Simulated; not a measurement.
# Thickness series of a Ir/BeO/Os junction, part 3 of 3

Wanted: T(E), the conductance and its decay constant for Ir/BeO/Os. The lower electrode is Ir fcc(111), the upper one Os hcp(0001); the barrier is BeO zinc blende(111) (whole bilayers). In the first transport cell, after relaxation, the nearest pair of electrode and barrier is Ir–O at 2.16 Å, along the normal, at the lower face and Os–Be at 2.64 Å, along the normal, at the upper one. All share a net of side 2.719 Å, which strains the lower electrode by -0.6 %, the upper one by -1.1 % and the barrier by +0.7 %, against typed lattice constants near PBE's. The first steps treat the bulk electrodes alone.

PBE DFT, plane waves, PAW files (the session's first sound run).

So far, transmission at the Fermi level (a spin, zone mean): step 5 (transmission over a wide range of energy) 5.7e-5; step 6 (23 atoms, atomic planes in the barrier 4, gap between the …) 0.0179; step 7 (25 atoms, atomic planes in the barrier 6, gap between the …) 8.1e-4; step 10 (31 atoms, atomic planes in the barrier 12, gap between the …) 2.9e-7.

### Step 13. The same cell, other settings, 27 atoms

This step: PBE DFT, plane waves, PAW files; ballistic transmission by layer matching between semi-infinite leads; changed: output.transmission.leads = null.

System of this step: Ir/BeO/Os. The cell holds 27 atoms: 8 Ir, 4 O, 4 Be and 11 Os. Its edges and angles: a = 2.719 Å, b = 2.719 Å, c = 63.431 Å, α = 90.0°, β = 90.0°, γ = 120.0°. Regions: left electrode, 8 atoms (8 Ir); barrier, 8 atoms (4 O and 4 Be); right electrode, 11 atoms (11 Os). Vacuum lies along c.

This run repeats an earlier one, its twin (the spectrum run, 8 atomic planes between the electrodes), with one setting changed (output.transmission.leads; files written aside). It is meant to test whether the program finds a usable lead, or takes the one named. The program's own search names more than two crystals here; the numbers shown are those of the junction that transmits most. Where the input is shown as a difference, that is against the step before, not the twin.

File input.yaml:

```yaml
crystal:
  lattice:
    - [2.719, 0.0, 0.0]
    - [-1.3595, 2.3547230729, 0.0]
    - [0.0, 0.0, 63.4311291353]
  atoms:
    - { symbol: Ir, position: [0.66666667, 0.33333333, 0.1103559103] }
    - { symbol: Ir, position: [0.0, 0.0, 0.1457285494] }
    - { symbol: Ir, position: [0.33333333, 0.66666667, 0.1811011884] }
    - { symbol: Ir, position: [0.66666667, 0.33333333, 0.2164738274] }
    - { symbol: Ir, position: [0.0, 0.0, 0.2518464665] }
    - { symbol: Ir, position: [0.33333333, 0.66666667, 0.2872191055] }
    - { symbol: Ir, position: [0.66666667, 0.33333333, 0.3225917445] }
    - { symbol: Ir, position: [0.0, 0.0, 0.3570138412] }
[... 15 atom lines left out ...]
    - { symbol: Os, position: [0.0, 0.0, 0.7860902931] }
    - { symbol: Os, position: [0.33333333, 0.66666667, 0.8206082253] }
    - { symbol: Os, position: [0.0, 0.0, 0.8551261575] }
    - { symbol: Os, position: [0.33333333, 0.66666667, 0.8896440897] }
kpoints:
  mp_grid: { grid: [12, 12, 1] }
scf:
  occupations: { method: fermi_dirac, width: 0.1 }
  max_iter: 150
hamiltonian:
  xc: pbe
output:
  transmission: { kmesh: [18, 18], e_range: [-2, 3], de: 0.1 }
  dos: { projected: true, e_range: [-6, 5], de: 0.05 }
  write_potential: true
  write_density: true
  volumetric_format: npy
```

Started as:

```bash
$ dft run input.yaml --threads 4 --pin off --max-ram 10240MiB --backend cpu --events-out ev --progress --plain --runs-dir out
```

Run time: 4 min. Hardware: 4 threads of Intel Xeon Platinum 8259CL at 2.50GHz (Skylake/Cascade Lake), shared host; peak memory 3 GiB.

This number moved little. The transmission at the Fermi level, both spins, is 1.2e-4 against 1.1e-4 in the twin: no change within 1 %, at 1.4 times the CPU time.

Side by side:

```csv
quantity,this run,sound run,difference
"transmission at the Fermi level (a spin, zone mean)",5.771e-5,5.736e-5,3.5e-7
```

### Step 14. The same cell, other settings, 23 atoms

This step: PBE DFT, plane waves, PAW files; ballistic transmission by layer matching between semi-infinite leads; changed: hamiltonian.xc = "rpbe", crystal.symmetry = {"detect": false}, scf.convergence.dr2_threshold = 1e-09.

System of this step: Ir/BeO/Os. The cell holds 23 atoms: 8 Ir, 2 O, 2 Be and 11 Os. Its edges and angles: a = 2.719 Å, b = 2.719 Å, c = 59.018 Å, α = 90.0°, β = 90.0°, γ = 120.0°. Regions: left electrode, 8 atoms (8 Ir); barrier, 4 atoms (2 O and 2 Be); right electrode, 11 atoms (11 Os). Vacuum lies along c.

This run repeats an earlier one, its twin (the conductance run, 4 atomic planes between the electrodes), with three settings changed (hamiltonian.xc, crystal.symmetry.detect, scf.convergence.dr2_threshold; files written aside). It is meant to test how much rests on the functional and whether the numerical route changes the result or only the time. Where the input is shown as a difference, that is against the step before, not the twin.

File input.yaml:

```yaml
crystal:
  lattice:
    - [2.719, 0.0, 0.0]
    - [-1.3595, 2.3547230729, 0.0]
    - [0.0, 0.0, 59.0183711386]
  atoms:
    - { symbol: Ir, position: [0.66666667, 0.33333333, 0.1186071365] }
    - { symbol: Ir, position: [0.0, 0.0, 0.1566245604] }
    - { symbol: Ir, position: [0.33333333, 0.66666667, 0.1946419843] }
    - { symbol: Ir, position: [0.66666667, 0.33333333, 0.2326594082] }
    - { symbol: Ir, position: [0.0, 0.0, 0.2706768321] }
    - { symbol: Ir, position: [0.33333333, 0.66666667, 0.308694256] }
    - { symbol: Ir, position: [0.66666667, 0.33333333, 0.3467116799] }
    - { symbol: Ir, position: [0.0, 0.0, 0.3837074902] }
    - { symbol: O, position: [0.0, 0.0, 0.4203509445] }
    - { symbol: Be, position: [0.33333333, 0.66666667, 0.4284812582] }
    - { symbol: O, position: [0.33333333, 0.66666667, 0.4571030549] }
    - { symbol: Be, position: [0.66666667, 0.33333333, 0.4661926779] }
    - { symbol: Os, position: [0.66666667, 0.33333333, 0.5109284877] }
    - { symbol: Os, position: [0.33333333, 0.66666667, 0.5475035619] }
    - { symbol: Os, position: [0.66666667, 0.33333333, 0.5846023732] }
    - { symbol: Os, position: [0.33333333, 0.66666667, 0.6217011845] }
    - { symbol: Os, position: [0.66666667, 0.33333333, 0.6587999958] }
    - { symbol: Os, position: [0.33333333, 0.66666667, 0.6958988071] }
    - { symbol: Os, position: [0.66666667, 0.33333333, 0.7329976184] }
    - { symbol: Os, position: [0.33333333, 0.66666667, 0.7700964297] }
    - { symbol: Os, position: [0.66666667, 0.33333333, 0.8071952409] }
    - { symbol: Os, position: [0.33333333, 0.66666667, 0.8442940522] }
    - { symbol: Os, position: [0.66666667, 0.33333333, 0.8813928635] }
  symmetry: { detect: false }
kpoints:
  mp_grid: { grid: [12, 12, 1] }
scf:
  occupations: { method: fermi_dirac, width: 0.1 }
  max_iter: 150
  convergence: { dr2_threshold: 1.0e-09 }
hamiltonian:
  xc: rpbe
output:
  transmission:
    kmesh: [30, 30]
    e_range: [-0.26, 0.27]
    de: 0.0375
    leads: [[3, 4], [17, 19]]
```

The job ended after 12 min (4 threads; peak memory 4.1 GiB).

This step gave:

```
free energy                                         : -222291.9173 eV
Fermi energy                                        : 17.89 eV
transmission at the Fermi level (a spin, zone mean) : 0.01776
channels of the lower lead                          : 1.602
potential step in the lower lead                    : 9.9 meV
potential step in the upper lead                    : 11 meV
junction conductance                                : 1.99e13 S/m²
error estimates by source, in the log's order       : 0.3, 0.2, 32.4, 15.1, 5.9 %
resistance-area product beyond the leads            : 0.04952 Ω um²
```

One spin. Transmission, zone mean against energy, zero at the Fermi level:

```csv
energy (eV),"transmission, zone mean"
-0.260,0.0129
-0.223,0.00901
-0.185,0.00939
-0.147,0.0101
-0.110,0.00924
-0.072,0.0104
-0.035,0.0166
0.003,0.0178
0.040,0.0110
0.077,0.00991
0.115,0.00883
0.152,0.00885
0.190,0.00983
0.228,0.0122
0.265,0.0155
```

One spin. The open channels, zone mean by energy, zero at the Fermi level:

```csv
energy (eV),lower lead,upper lead
-0.260,1.48,1.28
-0.223,1.50,1.23
-0.185,1.54,1.23
-0.147,1.55,1.21
-0.110,1.58,1.19
-0.072,1.58,1.21
-0.035,1.59,1.19
0.003,1.60,1.19
0.040,1.57,1.15
0.077,1.59,1.15
0.115,1.66,1.14
0.152,1.67,1.17
0.190,1.67,1.23
0.228,1.67,1.21
0.265,1.64,1.19
```

Transmission over k1 and k2. At 0.0025 eV from the Fermi level.

Ten even steps from '0' (0.000) to '9' (0.275), each cell a mean:
```
111009000006300111000000000001
000007000000520000000000000000
010000000000000000110000000000
267200000000000002762000000000
000000000000000000000000000000
000000000000000000000000000000
100000000000000000000000020000
160000000000000000000000070000
017100000000000000000000090000
100200000000000000000000020011
010000000000000000000000000011
111001000000000000000000000100
000007000000000000000000000250
000009000000000000000000000026
200002000000000000000000000000
000000000000000000000000000000
000000000000000000000000000000
100000000013410000000000000143
100000000013410000000000000133
000000000000000003200000050000
100000000000011100640000090011
010002000020011010022000050001
```
Columns: k1 (b1) from -0.5 to 0.467; rows upwards: k2 (b2) from -0.5 to 0.467.

The conductance is 2.0e13 S/m² against 2.0e13 S/m² in the twin: a change of -2 %, at 5.0 times the CPU time.

### Step 15. Outcome

* 1/G at 7.51 Å gap: 0.0490 Ω um²
* 1/G at 16.3 Å gap: 2432 Ω um²
* decay constant β: 1.23 Å⁻¹

**Reading.** A fit of ln G against d gives β = 1.2 Å⁻¹, and step by step the slopes are 1.17, 1.43, 1.08 and 1.22 Å⁻¹. They differ by more than a fifth, so the fit is an average; how much of this is a real bend and how much error of the runs wasn't traced. At the Fermi level the layers of the barrier in the wide-window run (8 planes) hold from 1.6e-4 to 0.071 states an eV and atom. For band edges and narrow resonances between the energies solved the program's estimate reaches 383 %, so such features can't be ruled out. The program's largest other error estimate on these conductances is 39 %, from the mesh across the current, in the run that gave 1.5e12 S/m². No spin-orbit coupling, phonons, disorder or image charges enter; the interfaces are ordered, one cell wide and lattice-matched by strain. Semilocal gaps are too small, which can bring a band edge of the barrier nearer to the Fermi level than it is.

[Logs are printed without paths, hosts, clocks, repeated set-up lines and the standing remarks that a program may print on its own settings, such as how far it seeks lower states.]

[Hosts, paths, dates, database ids (printed as entryN), source tags and the programs' standing remarks are cut or masked in the printed files.]
